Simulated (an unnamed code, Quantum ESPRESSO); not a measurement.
# Band edges of 1T-PdTe2, 1 layer under strain, part 2 of 3

How do the band edges of 1T-PdTe2, 1 layer move against the vacuum when the sheet is stretched?

Quantum ESPRESSO 7.5; plane-wave DFT, PBE, GBRV ultrasoft pseudopotentials; geometry by the unnamed code with PAW datasets.

So far: Starting point; Geometry from the unnamed code.

### 3. The script

Under ESM bc1 levels count from the vacuum, or from the mean of the two vacuum levels where the sheet has a dipole, so band edges at unlike strains can be compared.

Level of this step: plane-wave DFT, PBE, GBRV ultrasoft pseudopotentials (Quantum ESPRESSO 7.5).

The input, run.py:

```python
import json
import numpy as np
from ase import Atoms
from ase.calculators.espresso import Espresso, EspressoProfile

profile = EspressoProfile(command='mpirun -n 4 pw.x -nk 4', pseudo_dir='../pseudo')
pseudopotentials = {'Pd': 'pd_pbe_v1.4.uspp.F.UPF', 'Te': 'te_pbe_v1.uspp.F.UPF'}
system = {'ecutwfc': 40, 'ecutrho': 200, 'occupations': 'smearing', 'smearing': 'fd', 'degauss': 0.002}


def calculator(name, kpts, **extra):
    data = dict(control=dict(tprnfor=True, verbosity='high', disk_io='none'),
                system=system | extra,
                electrons=dict(conv_thr=1e-09, mixing_beta=0.4, mixing_mode='plain',
                               electron_maxstep=100))
    return Espresso(profile=profile, directory=name, pseudopotentials=pseudopotentials, kpts=kpts, input_data=data)


def centre(atoms):
    z = atoms.positions[:, 2]
    atoms.positions[:, 2] -= (z.max() + z.min()) / 2  # ESM wants the slab about z = 0
    return atoms

sheet = Atoms(
    ['Te', 'Pd', 'Te'],
    scaled_positions=[
        [0.6666666667, 0.3333333333, 0.4214107182],
        [0.0000000000, 0.0000000000, 0.5000000101],
        [0.3333333333, 0.6666666667, 0.5785892717]],
    cell=[
        [4.030832527761, 0.000000000000, 0.000000000000],
        [-2.015416263881, 3.490803367442, 0.000000000000],
        [0.000000000000, 0.000000000000, 17.540997966700]],
    pbc=True)

rows = []
for strain in [-0.03, -0.015, 0.0, 0.015, 0.03]:
    atoms = sheet.copy()
    atoms.set_cell(sheet.cell.array * [[1 + strain], [1 + strain], [1]], scale_atoms=True)
    atoms = centre(atoms)
    atoms.calc = calculator(f's{strain:+.3f}', (12, 12, 1), assume_isolated='esm', esm_bc='bc1', nbnd=18)
    energy = atoms.get_potential_energy()
    levels = np.array([atoms.calc.get_eigenvalues(kpt=i) for i in range(len(atoms.calc.get_ibz_k_points()))])
    top, bottom = levels[:, 13].max(), levels[:, 14].min()
    direct = (levels[:, 14] - levels[:, 13]).min()
    rows.append([strain, energy, top, bottom, direct])
    print(f'strain {strain:+.3f}: E = {energy:.5f} eV, valence top {top:.3f}, conduction bottom {bottom:.3f}, '
          f'gap {bottom - top:.3f}, least direct gap {direct:.3f} eV')

x, energy, top, bottom, direct = np.array(rows).T
area = np.linalg.norm(np.cross(*sheet.cell[:2]))
stiffness = np.polyfit(x, energy, 2)[0] / area * 16.0218  # C11 + C12, heights clamped
print(f'valence and conduction edges move by {np.polyfit(x, top, 1)[0]:.2f} and {np.polyfit(x, bottom, 1)[0]:.2f} eV per unit biaxial strain')
print(f'C11 + C12 with clamped heights: {stiffness:.1f} N/m')
json.dump(dict(rows=rows, stiffness=stiffness), open('result.json', 'w'))
```

Started as:

```bash
$ OMP_NUM_THREADS=1 python run.py
```

The program printed:

```text
strain -0.030: E = -3425.03277 eV, valence top -4.436, conduction bottom -4.334, gap 0.102, least direct gap 0.871 eV
strain -0.015: E = -3425.12268 eV, valence top -4.544, conduction bottom -4.327, gap 0.217, least direct gap 0.846 eV
strain +0.000: E = -3425.16033 eV, valence top -4.646, conduction bottom -4.328, gap 0.318, least direct gap 0.757 eV
strain +0.015: E = -3425.15212 eV, valence top -4.740, conduction bottom -4.378, gap 0.362, least direct gap 0.674 eV
strain +0.030: E = -3425.10401 eV, valence top -4.827, conduction bottom -4.438, gap 0.389, least direct gap 0.598 eV
valence and conduction edges move by -6.52 and -1.72 eV per unit biaxial strain
C11 + C12 with clamped heights: 116.4 N/m
```

The input that ASE wrote for the first run, and its log:

```
&CONTROL
   verbosity        = 'high'
   tprnfor          = .true.
   disk_io          = 'none'
   pseudo_dir       = '../pseudo'
/
&SYSTEM
   nbnd             = 18
   ecutwfc          = 40
   ecutrho          = 200
   occupations      = 'smearing'
   degauss          = 0.002
   smearing         = 'fd'
   assume_isolated  = 'esm'
   esm_bc           = 'bc1'
   ntyp             = 2
   nat              = 3
   ibrav            = 0
/
&ELECTRONS
   electron_maxstep = 100
   conv_thr         = 1e-09
   mixing_mode      = 'plain'
   mixing_beta      = 0.4
/
&IONS
/
&CELL
/
&FCP
/
&RISM
/
ATOMIC_SPECIES
Te 127.6 te_pbe_v1.uspp.F.UPF
Pd 106.42 pd_pbe_v1.4.uspp.F.UPF

K_POINTS automatic
12 12 1  0 0 0

CELL_PARAMETERS angstrom
3.90990755192817 0.00000000000000 0.00000000000000
-1.95495377596457 3.38607926641874 0.00000000000000
0.00000000000000 0.00000000000000 17.54099796670000

ATOMIC_POSITIONS angstrom
Te 1.9549537762 1.1286930887 -1.3785343437  
Pd 0.0000000000 0.0000000000 0.0000002657  
Te -0.0000000002 2.2573861777 1.3785343437
```

```text
Program PWSCF v.7.5 starts
[citation notice left out]

     Parallel version (MPI & OpenMP), running on       4 processor cores
     Number of MPI processes:                 4
     Threads/MPI process:                     1

     MPI processes distributed on     1 nodes
[... 1 line left out ...]

Warning: card &CELL ignored
Warning: card &FCP ignored
Warning: card &RISM ignored

     Current dimensions of program PWSCF are:
     Max number of different atomic species (ntypx) = 10
     Max number of k-points (npk) =  40000
     Max angular momentum in pseudopotentials (lmaxx) =  4
     Message from routine setup:
     using ibrav=0 with symmetry is DISCOURAGED, use correct ibrav instead

     K-points division:     npool     =       4
     Subspace diagonalization in iterative solution of the eigenvalue problem:
     a serial algorithm will be used

     G-vector sticks info
     --------------------
     sticks:   dense  smooth     PW     G-vecs:    dense   smooth      PW
     Sum         745     595    187                74861    53599    8587

     Using Slab Decomposition

     bravais-lattice index     =            0
     lattice parameter (alat)  =       7.3887  a.u.
     unit-cell volume          =    1567.1642 (a.u.)^3
     number of atoms/cell      =            3
     number of atomic types    =            2
     number of electrons       =        28.00
     number of Kohn-Sham states=           18
     kinetic-energy cutoff     =      40.0000  Ry
     charge density cutoff     =     200.0000  Ry
     scf convergence threshold =      1.0E-09
     mixing beta               =       0.4000
     number of iterations used =            8  plain     mixing
     Exchange-correlation=  SLA  PW   PBX  PBC
                           (   1   4   3   4   0   0   0)

     Effective Screening Medium Method
     =================================
     Boundary Conditions: Vacuum-Slab-Vacuum
     total charge in unit cell        =   0.0000
     grid points for fit at edges     =        4

[... 10 lines left out ...]
     PseudoPot. # 1 for Te read from file:
     ../pseudo/te_pbe_v1.uspp.F.UPF
     Pseudo is Ultrasoft + core correction, Zval =  6.0
     Generated by new atomic code, or converted to UPF format
     Using radial grid of  891 points,  5 beta functions with:
                l(1) =   0
                l(2) =   0
                l(3) =   1
                l(4) =   1
                l(5) =   2
     Q(r) pseudized with  6 coefficients,  rinner =    1.800   1.800   1.800
                                                       1.800   1.800

     PseudoPot. # 2 for Pd read from file:
     ../pseudo/pd_pbe_v1.4.uspp.F.UPF
     Pseudo is Ultrasoft + core correction, Zval = 16.0
     Generated by new atomic code, or converted to UPF format
     Using radial grid of  887 points,  6 beta functions with:
                l(1) =   0
                l(2) =   0
[... 570 lines left out ...]

          k = 0.0000 0.0000 0.0000 (  6745 PWs)   bands (ev):

   -55.8725 -55.8725 -55.8296 -17.5758 -15.7131  -9.8622  -9.8160  -9.8160
    -8.3037  -8.3037  -6.6935  -5.3848  -4.4363  -4.4363  -2.6478  -2.6478
    -0.7869  -0.5614

     occupation numbers
     1.0000   1.0000   1.0000   1.0000   1.0000   1.0000   1.0000   1.0000
     1.0000   1.0000   1.0000   1.0000   0.7794   0.7794   0.0000   0.0000
     0.0000   0.0000

[... 144 lines left out ...]

     the Fermi energy is    -4.4019 ev

!    total energy              =    -251.73528781 Ry
     estimated scf accuracy    <          4.2E-10 Ry
     smearing contrib. (-TS)   =      -0.00008213 Ry
     internal energy E=F+TS    =    -251.73520568 Ry

     The total energy is F=E-TS. E is the sum of the following terms:
     one-electron contribution =     377.70192298 Ry
     hartree contribution      =    -188.64840877 Ry
     xc contribution           =     -60.29122383 Ry
     ewald contribution        =    -380.49749607 Ry

     convergence has been achieved in  24 iterations

     negative rho (up, down):  8.232E-02 0.000E+00

     Forces acting on atoms (cartesian axes, Ry/au):

     atom    1 type  1   force =     0.00000000    0.00000000   -0.03279045
     atom    2 type  2   force =     0.00000000    0.00000000    0.00000000
     atom    3 type  1   force =    -0.00000000   -0.00000000    0.03279045
     The non-local contrib.  to forces
     atom    1 type  1   force =     0.00000000    0.00000000   -0.19224423
     atom    2 type  2   force =     0.00000000   -0.00000000    0.00000000
     atom    3 type  1   force =     0.00000000    0.00000000    0.19224423
     The ionic contribution  to forces
     atom    1 type  1   force =    -0.00000000    0.00000000  -30.25309926
     atom    2 type  2   force =     0.00000000   -0.00000000    0.00000388
     atom    3 type  1   force =     0.00000000   -0.00000000   30.25309538
     The local contribution  to forces
     atom    1 type  1   force =    -0.00000000    0.00000000   30.44359751
     atom    2 type  2   force =     0.00000000    0.00000000   -0.00006194
     atom    3 type  1   force =     0.00000000   -0.00000000  -30.44359597
     The core correction contribution to forces
     atom    1 type  1   force =     0.00000000   -0.00000000   -0.03107519
     atom    2 type  2   force =    -0.00000000    0.00000000    0.00000004
     atom    3 type  1   force =    -0.00000000    0.00000000    0.03107519
     The Hubbard contrib.    to forces
     atom    1 type  1   force =     0.00000000    0.00000000    0.00000000
     atom    2 type  2   force =     0.00000000    0.00000000    0.00000000
     atom    3 type  1   force =     0.00000000    0.00000000    0.00000000
     The SCF correction term to forces
     atom    1 type  1   force =     0.00000000   -0.00000000    0.00002955
     atom    2 type  2   force =     0.00000000    0.00000000    0.00000000
     atom    3 type  1   force =    -0.00000000    0.00000000   -0.00002955

     Total force =     0.046373     Total SCF correction =     0.000042
     Message from routine punch:
     Nothing written, as per user request (disk_io='none')

[... 1 line left out ...]

[... 1 line left out ...]

[... 1 line left out ...]

[... 3 lines left out ...]

[... 1 line left out ...]

[... 2 lines left out ...]

[... 1 line left out ...]

[... 1 line left out ...]

=------------------------------------------------------------------------------=
   JOB DONE.
=------------------------------------------------------------------------------=
```

This step gave:

- biaxial stiffness: 116.4 N/m

Band edge from the vacuum level against biaxial strain:

| biaxial strain (%) | valence top (eV) | conduction bottom (eV) |
| --- | --- | --- |
| -3.00 | -4.44 | -4.33 |
| -1.50 | -4.54 | -4.33 |
| 0.00 | -4.65 | -4.33 |
| 1.50 | -4.74 | -4.38 |
| 3.00 | -4.83 | -4.44 |

Gap against biaxial strain:

```csv
biaxial strain (%),on the mesh (eV),least direct (eV)
-3.00,0.102,0.871
-1.50,0.217,0.847
0.00,0.318,0.757
1.50,0.362,0.674
3.00,0.390,0.598
```

The energy over the lowest by biaxial strain:

| biaxial strain (%) | energy over the lowest (meV) |
| --- | --- |
| -3.00 | 128 |
| -1.50 | 37.7 |
| 0.00 | 0 |
| 1.50 | 8.21 |
| 3.00 | 56.3 |

### 4. The script: PBE, SSSP efficiency

Level of this step: plane-wave DFT, PBE, SSSP efficiency pseudopotentials (Quantum ESPRESSO 7.5).

run.py, as its differences from the input of step 3:

```diff
@@ -6,4 +6,4 @@
 profile = EspressoProfile(command='mpirun -n 4 pw.x -nk 4', pseudo_dir='../pseudo')
-pseudopotentials = {'Pd': 'pd_pbe_v1.4.uspp.F.UPF', 'Te': 'te_pbe_v1.uspp.F.UPF'}
-system = {'ecutwfc': 40, 'ecutrho': 200, 'occupations': 'smearing', 'smearing': 'fd', 'degauss': 0.002}
+pseudopotentials = {'Pd': 'Pd_ONCV_PBE-1.0.oncvpsp.upf', 'Te': 'Te_pbe_v1.uspp.F.UPF'}
+system = {'ecutwfc': 45, 'ecutrho': 360, 'occupations': 'smearing', 'smearing': 'fd', 'degauss': 0.002}
 
@@ -40,7 +40,7 @@
     atoms = centre(atoms)
-    atoms.calc = calculator(f's{strain:+.3f}', (12, 12, 1), assume_isolated='esm', esm_bc='bc1', nbnd=18)
+    atoms.calc = calculator(f's{strain:+.3f}', (12, 12, 1), assume_isolated='esm', esm_bc='bc1', nbnd=19)
     energy = atoms.get_potential_energy()
     levels = np.array([atoms.calc.get_eigenvalues(kpt=i) for i in range(len(atoms.calc.get_ibz_k_points()))])
-    top, bottom = levels[:, 13].max(), levels[:, 14].min()
-    direct = (levels[:, 14] - levels[:, 13]).min()
+    top, bottom = levels[:, 14].max(), levels[:, 15].min()
+    direct = (levels[:, 15] - levels[:, 14]).min()
     rows.append([strain, energy, top, bottom, direct])
```

Started as:

```bash
$ OMP_NUM_THREADS=1 python run.py
```

The program printed:

```text
strain -0.030: E = -4166.61311 eV, valence top -4.438, conduction bottom -4.338, gap 0.100, least direct gap 0.867 eV
strain -0.015: E = -4166.70029 eV, valence top -4.545, conduction bottom -4.331, gap 0.215, least direct gap 0.843 eV
strain +0.000: E = -4166.73547 eV, valence top -4.647, conduction bottom -4.331, gap 0.316, least direct gap 0.753 eV
strain +0.015: E = -4166.72501 eV, valence top -4.741, conduction bottom -4.381, gap 0.360, least direct gap 0.671 eV
strain +0.030: E = -4166.67493 eV, valence top -4.828, conduction bottom -4.441, gap 0.387, least direct gap 0.595 eV
valence and conduction edges move by -6.50 and -1.71 eV per unit biaxial strain
C11 + C12 with clamped heights: 115.7 N/m
```

Read from the output:

| Item | Value |
| --- | --- |
| biaxial stiffness | 115.7 N/m |

Table of band edge from the vacuum level by biaxial strain:

```
biaxial strain (%)  valence top (eV)  conduction bottom (eV)
             -3.00             -4.44                   -4.34
             -1.50             -4.55                   -4.33
              0.00             -4.65                   -4.33
              1.50             -4.74                   -4.38
              3.00             -4.83                   -4.44
```

Table of gap by biaxial strain:

```
biaxial strain (%)  on the mesh (eV)  least direct (eV)
             -3.00               0.1              0.867
             -1.50             0.215              0.843
              0.00             0.316              0.753
              1.50             0.360              0.671
              3.00             0.387              0.595
```

Table of energy over the lowest by biaxial strain:

```csv
biaxial strain (%),energy over the lowest (meV)
-3.00,122
-1.50,35.2
0.00,0
1.50,10.5
3.00,60.5
```

[end of part 2 of 3]

[Logs are printed without paths, hosts, clocks, repeated set-up lines and the standing remarks that a program may print on its own settings, such as how far it seeks lower states.]

[Hosts, paths, dates, database ids (printed as entryN), source tags and the programs' standing remarks are cut or masked in the printed files.]

[Maps of the electrostatic potential energy from the unnamed code leave out the sawtooth potential of an applied field or a dipole correction, so their vacuum need not be flat; planar profiles and work functions include it.]
